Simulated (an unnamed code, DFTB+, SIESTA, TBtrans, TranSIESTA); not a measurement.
# 1,7-heptanediamine between two Ag chains: electron transport

A study of how the conductance of 1,7-heptanediamine between two Ag chains changes with the level of theory. The current runs along the third cell vector; the first and last atoms are layers of the leads.

Program: SIESTA 5.4.2, TranSIESTA 5.4.2, TBtrans 5.4.2, the unnamed code and DFTB+ 25.1. Level of theory: PBE, numerical atomic orbitals (DZP), PseudoDojo norm-conserving files converted to PSML; other levels are named step by step, in the first sound run; inputs show where later runs differ. Results are calculated unless marked as measured.

**1. The starting structure**

The cell holds 37 atoms: 10 Ag, 18 H, 2 N and 7 C. Cell: a = 11.091 Å, b = 12.077 Å, c = 36.204 Å, α = 90.0°, β = 90.0°, γ = 90.0°. Regions: left electrode layer, 3 atoms (3 Ag); scattering region, 31 atoms (4 Ag, 18 H, 2 N and 7 C); right electrode layer, 3 atoms (3 Ag). Vacuum lies along a and b. The structure's axis is c.

As a file:

```cif
data_structure
_symmetry_space_group_name_H-M 'P 1'
_symmetry_Int_Tables_number 1
_cell_length_a 11.0907
_cell_length_b 12.0766
_cell_length_c 36.2039
_cell_angle_alpha 90.000
_cell_angle_beta 90.000
_cell_angle_gamma 90.000
_cell_volume 4849.07
loop_
_atom_site_label
_atom_site_type_symbol
_atom_site_fract_x
_atom_site_fract_y
_atom_site_fract_z
_atom_site_occupancy
Ag1 Ag 0.50000 0.50000 0.03674 1
Ag2 Ag 0.50000 0.50000 0.11021 1
Ag3 Ag 0.50000 0.50000 0.18368 1
Ag4 Ag 0.50000 0.50000 0.25715 1
Ag5 Ag 0.50000 0.50000 0.33063 1
H6 H 0.61119 0.35181 0.33959 1
H7 H 0.49347 0.30735 0.36215 1
N8 N 0.55998 0.36557 0.36251 1
H9 H 0.67567 0.26912 0.39496 1
H10 H 0.70678 0.41283 0.39506 1
C11 C 0.63413 0.35141 0.39542 1
C12 C 0.55760 0.36534 0.43020 1
H13 H 0.51541 0.44754 0.43027 1
H14 H 0.48447 0.30414 0.43031 1
H15 H 0.70696 0.41271 0.46511 1
C16 C 0.63391 0.35149 0.46511 1
H17 H 0.67607 0.26933 0.46511 1
H18 H 0.48454 0.30415 0.50000 1
C19 C 0.55760 0.36537 0.50000 1
H20 H 0.51545 0.44753 0.50000 1
H21 H 0.67607 0.26933 0.53489 1
C22 C 0.63391 0.35149 0.53489 1
H23 H 0.70696 0.41271 0.53489 1
H24 H 0.48447 0.30414 0.56969 1
H25 H 0.51541 0.44754 0.56973 1
C26 C 0.55760 0.36534 0.56980 1
C27 C 0.63413 0.35141 0.60458 1
H28 H 0.70678 0.41283 0.60494 1
H29 H 0.67567 0.26912 0.60504 1
N30 N 0.55998 0.36557 0.63749 1
H31 H 0.49347 0.30735 0.63785 1
H32 H 0.61119 0.35181 0.66041 1
Ag33 Ag 0.50000 0.50000 0.66937 1
Ag34 Ag 0.50000 0.50000 0.74285 1
Ag35 Ag 0.50000 0.50000 0.81632 1
Ag36 Ag 0.50000 0.50000 0.88979 1
Ag37 Ag 0.50000 0.50000 0.96326 1
```

**2. Bulk run of the lead**

First the electrode alone: a periodic run of one principal layer, saved for the self-energies. Its Fermi level is the reference for all that follows.

Input file ELEC.fdf:

```
SystemLabel ELEC
NumberOfAtoms 3
NumberOfSpecies 4
%block ChemicalSpeciesLabel
  1 47 Ag
  2 1 H
  3 7 N
  4 6 C
%endblock ChemicalSpeciesLabel
LatticeConstant 1.0 Ang
%block LatticeVectors
  11.090681 0.000000 0.000000
  0.000000 12.076592 0.000000
  0.000000 0.000000 7.980000
%endblock LatticeVectors
AtomicCoordinatesFormat Ang
%block AtomicCoordinatesAndAtomicSpecies
  5.545340 6.038296 1.330000 1
  5.545340 6.038296 3.990000 1
  5.545340 6.038296 6.650000 1
%endblock AtomicCoordinatesAndAtomicSpecies
XC.Functional GGA
XC.Authors PBE
PAO.BasisSize DZP
PAO.EnergyShift 0.01 Ry
PAO.SplitNorm 0.15
Mesh.Cutoff 300 Ry
ElectronicTemperature 300 K
Spin non-polarized
MaxSCFIterations 200
SCF.MustConverge true
SCF.DM.Tolerance 0.0001
SCF.H.Tolerance 0.001 eV
SCF.Mixer.Method Pulay
SCF.Mixer.Weight 0.1
SCF.Mixer.History 10
WriteMullikenPop 1
%block kgrid.MonkhorstPack
  1 0 0 0.0
  0 1 0 0.0
  0 0 38 0.0
%endblock kgrid.MonkhorstPack
Diag.ParallelOverK true
TS.HS.Save true
TS.DE.Save true
```

Run with:

```bash
> OMP_NUM_THREADS=1 mpirun -n 2 siesta ELEC.fdf > dzp.lead.out
```

The log of the run:

```text
[set-up: chosen lines alone; mixer, timer, moment and ruler lines and repeats of a warning are left out throughout]
                           *  WELCOME TO SIESTA  *
reinit: Reading from file ELEC.fdf
reinit: System Label: ELEC
Semicore shell(s) with  8 electrons included in the valence for Ag
%block PAO.Basis                 # Define Basis set
# WARNING: This information might be incomplete!
Ag                    5                    # Species label, number of l-shells
 n=4   0   1                         # n, l, Nzeta
   2.481
   1.000
 n=5   0   2                         # n, l, Nzeta
   6.899      5.057
   1.000      1.000
 n=4   1   1                         # n, l, Nzeta
   2.799
   1.000
 n=5   1   1                         # n, l, Nzeta
   6.899
   1.000
 n=4   2   2                         # n, l, Nzeta
   4.369      2.859
   1.000      1.000
H                     1                    # Species label, number of l-shells
 n=1   0   2 P   1                   # n, l, Nzeta, Polarization, NzetaPol
   5.233      3.529
   1.000      1.000
N                     2                    # Species label, number of l-shells
 n=2   0   2                         # n, l, Nzeta
   3.944      2.617
   1.000      1.000
 n=2   1   2 P   1                   # n, l, Nzeta, Polarization, NzetaPol
   4.781      3.167
   1.000      1.000
C                     2                    # Species label, number of l-shells
 n=2   0   2                         # n, l, Nzeta
   4.484      3.048
   1.000      1.000
 n=2   1   2 P   1                   # n, l, Nzeta, Polarization, NzetaPol
   5.436      3.692
   1.000      1.000
%endblock PAO.Basis
siesta: System type = chain
initatomlists: Number of atoms, orbitals, and projectors:      3    57    54
redata: Spin configuration                          = none
redata: Mesh Cutoff                                 =   300.0000 Ry
redata: Max. number of SCF Iter                     =      200
Total number of electrons:    57.000000
siesta: k-grid: Number of k-points = 20
Attempting to read DM from file... Failed...
InitMesh: MESH = 120 x 128 x 90 = 1382400
InitMesh: Mesh cutoff (required, used) =   300.000   310.480 Ry
[...]
iscf     Eharris(eV)        E_KS(eV)     FreeEng(eV)     dDmax    Ef(eV) dHmax(eV)
   scf:    1   -12604.166509   -12630.587290   -12630.607902  1.592523 -2.130432 16.294287
   scf:    2   -12648.560270   -12640.744695   -12640.755453  0.779216 -3.235422  8.903447
   scf:    3   -12646.078741   -12643.831373   -12643.833979  0.339068 -3.770916  3.560370
   scf:    4   -12644.610770   -12644.355827   -12644.358338  0.166088 -4.109050  0.269714
   scf:    5   -12644.359241   -12644.357688   -12644.360204  0.007556 -4.150203  0.128878
   scf:    6   -12644.358566   -12644.358212   -12644.360732  0.005809 -4.184239  0.021025
   scf:    7   -12644.358239   -12644.358230   -12644.360749  0.001095 -4.188181  0.001081
mix: Pulay -- inversion failed, > SVD [rank/size] 4 / 6
   scf:    8   -12644.358230   -12644.358230   -12644.360749  0.000030 -4.188235  0.000478
SCF Convergence by DM+H criterion
max |DM_out - DM_in|         :     0.0000301280
max |H_out - H_in|      (eV) :     0.0004777469
SCF cycle converged after 8 iterations
[...]
siesta: E_KS(eV) =           -12644.3582
[...]
Max    0.000001    constrained
[...]
siesta: Final energy (eV):
siesta:  Band Struct. =   -1813.877723
siesta:       Kinetic =    4360.586912
siesta:       Hartree =   10846.298396
siesta:         Edftu =       0.000000
siesta:       Eso     =       0.000000
siesta:    Ext. field =       0.000000
siesta:         Exch. =   -1791.402105
siesta:         Corr. =    -100.484435
siesta:     Bulk bias =       0.000000
siesta:   Exch.-corr. =   -1891.886540
siesta:  Ion-electron =  -26283.652640
siesta:       Ion-ion =     324.295642
siesta:       Ekinion =       0.000000
siesta: D3 dispersion =       0.000000
siesta:         Total =  -12644.358230
siesta:         Fermi =      -4.188235
[...]
WARNING: BASIS_ENTHALPY and BASIS_HARRIS_ENTHALPY files are deprecated. They will be removed in future releases.
[...]
Mulliken Atomic Populations:
Atom #   charge [q] valence [e]  Species
     1     0.000000   19.000000  Ag
     2    -0.000000   19.000000  Ag
     3    -0.000000   19.000000  Ag
--------------------
 Total     0.000000
[...]
Job completed
Job completed
```

Wall time 7 s (2 MPI ranks of Intel Xeon 6975P-C (Granite Rapids), shared host); peak memory 0.46 GiB.

Numbers from this step:

* free energy: -12644.3607 eV
* Fermi energy: -4.188 eV
* orbitals: 57
* largest coupling past the next principal layer: 0 eV

SIESTA lists orbital radii in bohr. The longest on the lead's atoms, 6.90 bohr, is 3.65 Å, so two such orbitals overlap up to 7.30 Å; the nearest atoms of layers two apart are 10.64 Å apart. The projectors of the pseudopotentials let the Hamiltonian reach a little farther than the overlap.

A principal layer may touch only the next one. The stored Hamiltonian has no element past the next layer.

**3. Self-consistent junction, 0 V**

This step: PBE, numerical atomic orbitals (DZP), PseudoDojo norm-conserving files converted to PSML; open system by non-equilibrium Green functions (TranSIESTA 5.4.2).

The scattering region is made self-consistent with the leads attached; the density comes from a contour in the complex plane, and the charge is free to flow in or out.

Input file DEV.fdf:

```
SystemLabel DEV
NumberOfAtoms 37
NumberOfSpecies 4
%block ChemicalSpeciesLabel
  1 47 Ag
  2 1 H
  3 7 N
  4 6 C
%endblock ChemicalSpeciesLabel
LatticeConstant 1.0 Ang
%block LatticeVectors
  11.090681 0.000000 0.000000
  0.000000 12.076592 0.000000
  0.000000 0.000000 36.203921
%endblock LatticeVectors
AtomicCoordinatesFormat Ang
%block AtomicCoordinatesAndAtomicSpecies
  5.545340 6.038296 1.330000 1
  5.545340 6.038296 3.990000 1
  5.545340 6.038296 6.650000 1
  5.545340 6.038296 9.310000 1
  5.545340 6.038296 11.970000 1
  6.778488 4.248689 12.294445 2
  5.472885 3.711703 13.111410 2
  6.210537 4.414883 13.124142 3
  7.493629 3.250004 14.299252 2
  7.838702 4.985527 14.302644 2
  7.032924 4.243836 14.315846 4
  6.184202 4.412084 15.574966 4
  5.716254 5.404706 15.577282 2
  5.373071 3.672938 15.578782 2
  7.840681 4.984150 16.838829 2
  7.030514 4.244783 16.838831 4
  7.498026 3.252577 16.838953 2
  5.373927 3.673132 18.101959 2
  6.184176 4.412373 18.101960 4
  5.716746 5.404585 18.101960 2
  7.498025 3.252576 19.364966 2
  7.030512 4.244781 19.365090 4
  7.840678 4.984149 19.365094 2
  5.373069 3.672930 20.625136 2
  5.716246 5.404698 20.626638 2
  6.184198 4.412078 20.628954 4
  7.032919 4.243832 21.888075 4
  7.838698 4.985522 21.901276 2
  7.493623 3.250000 21.904671 2
  6.210531 4.414881 23.079778 3
  5.472876 3.711704 23.092508 2
  6.778481 4.248685 23.909476 2
  5.545340 6.038296 24.233921 1
  5.545340 6.038296 26.893921 1
  5.545340 6.038296 29.553921 1
  5.545340 6.038296 32.213921 1
  5.545340 6.038296 34.873921 1
%endblock AtomicCoordinatesAndAtomicSpecies
XC.Functional GGA
XC.Authors PBE
PAO.BasisSize DZP
PAO.EnergyShift 0.01 Ry
PAO.SplitNorm 0.15
Mesh.Cutoff 300 Ry
ElectronicTemperature 300 K
Spin non-polarized
MaxSCFIterations 200
SCF.MustConverge true
SCF.DM.Tolerance 0.002
SCF.H.Tolerance 0.03 eV
TS.SCF.DM.Tolerance 0.0001
TS.SCF.H.Tolerance 2.205e-04 Ry
SCF.Mixer.Method Pulay
SCF.Mixer.Weight 0.1
SCF.Mixer.History 10
WriteMullikenPop 1
%block kgrid.MonkhorstPack
  1 0 0 0.0
  0 1 0 0.0
  0 0 5 0.0
%endblock kgrid.MonkhorstPack
%block TS.Elecs
  Left
  Right
%endblock TS.Elecs
%block TS.Elec.Left
  HS ELEC.TSHS
  DM-init bulk
  chemical-potential Left
  semi-inf-direction -A3
  electrode-position 1
  bulk true
  Eta 0.0001 eV
  Out-of-core true
  tbt.Out-of-core false
%endblock TS.Elec.Left
%block TS.Elec.Right
  HS ELEC.TSHS
  DM-init bulk
  chemical-potential Right
  semi-inf-direction +A3
  electrode-position end -1
  bulk true
  Eta 0.0001 eV
  Out-of-core true
  tbt.Out-of-core false
%endblock TS.Elec.Right
%block TS.ChemPots
  Left
  Right
%endblock TS.ChemPots
%block TS.ChemPot.Left
  mu V/2
  contour.eq
    begin
      C-Left
      T-Left
    end
%endblock TS.ChemPot.Left
%block TS.Contour.C-Left
  part circle
  from -110.0 eV + V/2 to -10 kT + V/2
  points 40
  method g-legendre
%endblock TS.Contour.C-Left
%block TS.Contour.T-Left
  part tail
  from prev to inf
  points 10
  method g-fermi
%endblock TS.Contour.T-Left
%block TS.ChemPot.Right
  mu -V/2
  contour.eq
    begin
      C-Right
      T-Right
    end
%endblock TS.ChemPot.Right
%block TS.Contour.C-Right
  part circle
  from -110.0 eV - V/2 to -10 kT - V/2
  points 40
  method g-legendre
%endblock TS.Contour.C-Right
%block TS.Contour.T-Right
  part tail
  from prev to inf
  points 10
  method g-fermi
%endblock TS.Contour.T-Right
TS.Elecs.Neglect.Principal true
TS.Contours.Eq.Pole 2.5 eV
%block TS.Contours.nEq
  neq
%endblock TS.Contours.nEq
%block TS.Contour.nEq.neq
  part line
  from -|V|/2 - 5 kT to |V|/2 + 5 kT
  delta 0.02 eV
  method mid-rule
%endblock TS.Contour.nEq.neq
SaveElectrostaticPotential true
DM.UseSaveDM true
SolutionMethod transiesta
TS.Voltage 0 eV
TS.SCF.dQ.Converge false
TS.Contours.nEq.Eta 0.005 eV
```

Run with:

```bash
> OMP_NUM_THREADS=1 mpirun -n 2 siesta DEV.fdf > dzp.scf0.out
```

The log of the run:

```text
[set-up: chosen lines alone; mixer, timer, moment and ruler lines and repeats of a warning are left out throughout]
                           *  WELCOME TO SIESTA  *
reinit: Reading from file DEV.fdf
reinit: System Label: DEV
Semicore shell(s) with  8 electrons included in the valence for Ag
# WARNING: This information might be incomplete!
siesta: System type = chain
initatomlists: Number of atoms, orbitals, and projectors:     37   397   342
redata: Spin configuration                          = none
redata: Mesh Cutoff                                 =   300.0000 Ry
redata: Max. number of SCF Iter                     =      200
Total number of electrons:   246.000000
siesta: k-grid: Number of k-points = 3
ts: Voltage                                         =    0.0000 Volts
ts: Electronic temperature                          =  300.000000 K
ts: Solution method                                 =    BTD
ts:           >> Electrodes <<
ts: >> Left
ts:   Semi-infinite direction for electrode         = negative wrt. E3
ts:   Chemical shift                                =    0.000000 eV
ts:   Electronic temperature                        =  300.000000 K
ts:   Bulk H, S in electrode region                 =    T
ts: >> Right
ts:   Semi-infinite direction for electrode         = positive wrt. E3
ts:   Chemical shift                                =    0.000000 eV
ts:   Electronic temperature                        =  300.000000 K
ts:   Bulk H, S in electrode region                 =    T
ts:            >> Residual contour <<
ts:    Number of poles                              =   16
ts:          >> Equilibrium contour <<
 Left principal cell is perfect!
 Right principal cell is perfect!
Attempting to read DM, EDM from TSDE file... Failed...
Attempting to read DM from file... Failed...
transiesta: Initialization run using siesta
InitMesh: MESH = 120 x 128 x 384 = 5898240
InitMesh: Mesh cutoff (required, used) =   300.000   310.480 Ry
[...]
iscf     Eharris(eV)        E_KS(eV)     FreeEng(eV)     dDmax    Ef(eV) dHmax(eV)
   scf:    1   -44017.328487   -44095.533709   -44095.560801  1.912669 -2.084863 26.590402
   scf:    2   -44154.945380   -44130.422555   -44130.428264  0.825069 -3.032979 10.003120
   scf:    3   -44145.748945   -44138.616016   -44138.616088  0.239268 -3.363693  6.573728
   scf:    4   -44149.293521   -44145.391260   -44145.391327  0.299296 -3.840429  1.422994
   scf:    5   -44145.836673   -44145.658750   -44145.658825  0.057682 -3.955977  0.735339
   scf:    6   -44145.795133   -44145.743732   -44145.743828  0.070685 -4.034055  0.371552
   scf:    7   -44145.747598   -44145.753833   -44145.753930  0.025606 -3.999104  0.381422
   scf:    8   -44145.770075   -44145.762734   -44145.762835  0.019216 -4.018120  0.207946
   scf:    9   -44145.765484   -44145.764647   -44145.764748  0.005698 -4.031176  0.040413
   scf:   10   -44145.765183   -44145.764963   -44145.765063  0.001757 -4.034436  0.013547
SCF Convergence by DM+H criterion
max |DM_out - DM_in|         :     0.0017567581
max |H_out - H_in|      (eV) :     0.0135468660
SCF cycle converged after 10 iterations
[...]
*  WELCOME TO TRANSIESTA  *
[...]
transiesta: Initializing bulk DM in electrodes.
[...]
transiesta: Charge distribution, target =    246.00000
Total charge                  [Q]  :    245.79126
Device                        [D]  :    131.55103
Left                          [E1] :    56.64804
Left                 / device [C1] :     0.29609
Right                         [E2] :    56.64804
Right                / device [C2] :     0.29609
Other                         [O]  :      0.35196
Excess charge                [dQ]  : -2.08743E-01
ts-q:         D        E1        C1        E2        C2         dQ
ts-q:   131.616    56.648     0.328    56.648     0.328 -0.807E-01
[...]
iscf     Eharris(eV)        E_KS(eV)     FreeEng(eV)     dDmax    Ef(eV) dHmax(eV)
ts-scf:    1   -52542.537386   -52540.728236   -52540.728236  0.053658 -4.034436  0.639734
ts-q:   131.546    56.648     0.323    56.648     0.323 -0.160E+00
ts-scf:    2   -52539.801081   -52540.291502   -52540.291502  0.020217 -4.034436  0.358791
ts-q:   131.474    56.648     0.318    56.648     0.318 -0.243E+00
ts-scf:    3   -52539.268009   -52539.810047   -52539.810047  0.022168 -4.034436  0.210590
ts-q:   131.460    56.648     0.317    56.648     0.317 -0.259E+00
ts-scf:    4   -52539.681389   -52539.752210   -52539.752210  0.017533 -4.034436  0.132281
ts-q:   131.467    56.648     0.322    56.648     0.322 -0.241E+00
ts-scf:    5   -52540.161911   -52539.951818   -52539.951818  0.006881 -4.034436  0.040833
ts-q:   131.479    56.648     0.322    56.648     0.322 -0.229E+00
ts-scf:    6   -52540.100969   -52540.022217   -52540.022217  0.004664 -4.034436  0.053731
ts-q:   131.469    56.648     0.323    56.648     0.323 -0.237E+00
ts-scf:    7   -52539.984159   -52540.005998   -52540.005998  0.002923 -4.034436  0.018268
ts-q:   131.471    56.648     0.323    56.648     0.323 -0.235E+00
ts-scf:    8   -52540.005135   -52540.005084   -52540.005084  0.000744 -4.034436  0.003443
ts-q:   131.471    56.648     0.323    56.648     0.323 -0.236E+00
ts-scf:    9   -52539.985727   -52539.995631   -52539.995631  0.000273 -4.034436  0.003604
ts-q:   131.471    56.648     0.323    56.648     0.323 -0.236E+00
ts-scf:   10   -52540.001750   -52539.998579   -52539.998579  0.000187 -4.034436  0.000594
ts-q:   131.471    56.648     0.323    56.648     0.323 -0.235E+00
ts-scf:   11   -52539.999406   -52539.998963   -52539.998963  0.000048 -4.034436  0.000049
SCF Convergence by DM+H criterion
max |DM_out - DM_in|         :     0.0000484911
max |H_out - H_in|      (eV) :     0.0000486209
     Q(TS) - Q(dev)          :    -0.2354844425
SCF cycle converged after 11 iterations
[...]
siesta: E_KS(eV) =           -44145.7601
[...]
Max    1.461061    constrained
[...]
Max    1.461061    constrained
[...]
transiesta: Charge distribution, target =    246.00000
Total charge                  [Q]  :    245.76452
Device                        [D]  :    131.47096
Left                          [E1] :    56.64804
Left                 / device [C1] :     0.32276
Right                         [E2] :    56.64804
Right                / device [C2] :     0.32276
Other                         [O]  :      0.35196
Excess charge                [dQ]  : -2.35484E-01
[...]
siesta: Final energy (eV):
siesta:  Band Struct. =   -6867.465570
siesta:       Kinetic =   15981.212590
siesta:       Hartree =   40524.534193
siesta:         Edftu =       0.000000
siesta:       Eso     =       0.000000
siesta:    Ext. field =       0.000000
siesta:         Exch. =   -6660.907838
siesta:         Corr. =    -396.095181
siesta:     Bulk bias =       0.000000
siesta:   Exch.-corr. =   -7057.003018
siesta:  Ion-electron =  -97761.359944
siesta:       Ion-ion =    4166.856124
siesta:       Ekinion =       0.000000
siesta: D3 dispersion =       0.000000
siesta:         Total =  -44145.760055
ts:         E-dN  =       0.000000
ts:     Band Stru =   -3234.351076
ts:       Kinetic =    7261.348012
ts:      Ion-elec =  -97435.734274
ts:         Total =  -52539.998963
siesta:         Fermi =      -4.034436
[...]
WARNING: BASIS_ENTHALPY and BASIS_HARRIS_ENTHALPY files are deprecated. They will be removed in future releases.
[...]
dhscf: Vacuum level (max, mean) =    0.037360   -0.616320 eV
[...]
Job completed
Job completed
```

Elapsed: 47 s, on 2 MPI ranks; peak memory 1.2 GiB.

This step gave:

- orbitals: 397
- excess charge of the open region: -0.235 e

The open region is not held to a fixed charge; it ends 0.23 electron under neutrality, which is much: levels can be shifted. The largest force on an atom between the electrode layers and over 3 Å from them is 2.0 eV/Å, so this geometry lies well off its minimum at this level.

(Continued in part 2 of 5.)

[Logs are printed without paths, hosts, clocks, repeated set-up lines and the standing remarks that a program may print on its own settings, such as how far it seeks lower states.]

[Hosts, paths, dates, database ids (printed as entryN), source tags and the programs' standing remarks are cut or masked in the printed files.]

[The hand estimate by Mott's formula is printed only where it lies within 25 % of the full integral.]
